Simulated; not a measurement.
```
! title: Phonon-limited resistivity of NbCr2 in the C11b ordering
! method: DFT PBEsol, scalar-relativistic, plane waves, PAW
! program: unnamed code
! settings of one run: cutoff 420 eV, 9×9×9 k-mesh, Methfessel-Paxton occupations, smearing width 0.2 eV, 16×16×16 scattering mesh, 3×3×3 q-mesh
! cost: 11 runs, 19 min in all on 4 threads of Intel Xeon Platinum 8375C at 2.90GHz (Ice Lake), shared host (the runs of this entry)
! notes: The structure was built from a prototype and need not be the compound’s stable phase. The structure is a hand-built model. By the run’s own test, which takes the component that moves most, the resistivity at 300 K moves by 8 % between its two finest scattering meshes, so it is not converged. In the run quoted no mode is imaginary at the wavevectors of the 3×3×3 mesh; wavevectors off that mesh are interpolated. Only scattering by harmonic phonons counts; impurities, grain boundaries and thermal expansion are left out. The structure was built by hand as an ordered model, and its stability against other phases was not tested.
! run: PBEsol, q 3×3×3, k 9×9×9, scattering 16×16×16
! coupling constant λ: 0.265
! log mean phonon energy ħω_log: 24.4 meV
! states at the Fermi level: 0.807 states/eV/spin/cell
! resistivity at 300 K: 6.83, 6.83, 8.76 μΩ cm (xx, yy, zz)
! Drude plasma energy: 6.41, 6.41, 5.56 eV (xx, yy, zz)
! resistivity times mean free path: 7.37, 7.37, 10.0 × 10⁻¹⁶ Ω m² (xx, yy, zz)
! Hall coefficient at 300 K: 18 × 10⁻¹¹ m³/C
! change between its two finest scattering meshes: λ 2 %, resistivity at 300 K 8 %
! time of that run: 12 min
CELL_PARAMETERS angstrom
2.97152 0.00000 0.00000
0.00000 2.97152 0.00000
1.48576 1.48576 4.52795
ATOMIC_POSITIONS crystal
Nb 0.00000 0.00000 0.00000
Cr 0.67612 0.67612 0.64775
Cr 0.32388 0.32388 0.35225
```

[Logs are printed without paths, hosts, clocks, repeated set-up lines and the standing remarks that a program may print on its own settings, such as how far it seeks lower states.]

[Hosts, paths, dates, database ids (printed as entryN), source tags and the programs' standing remarks are cut or masked in the printed files.]
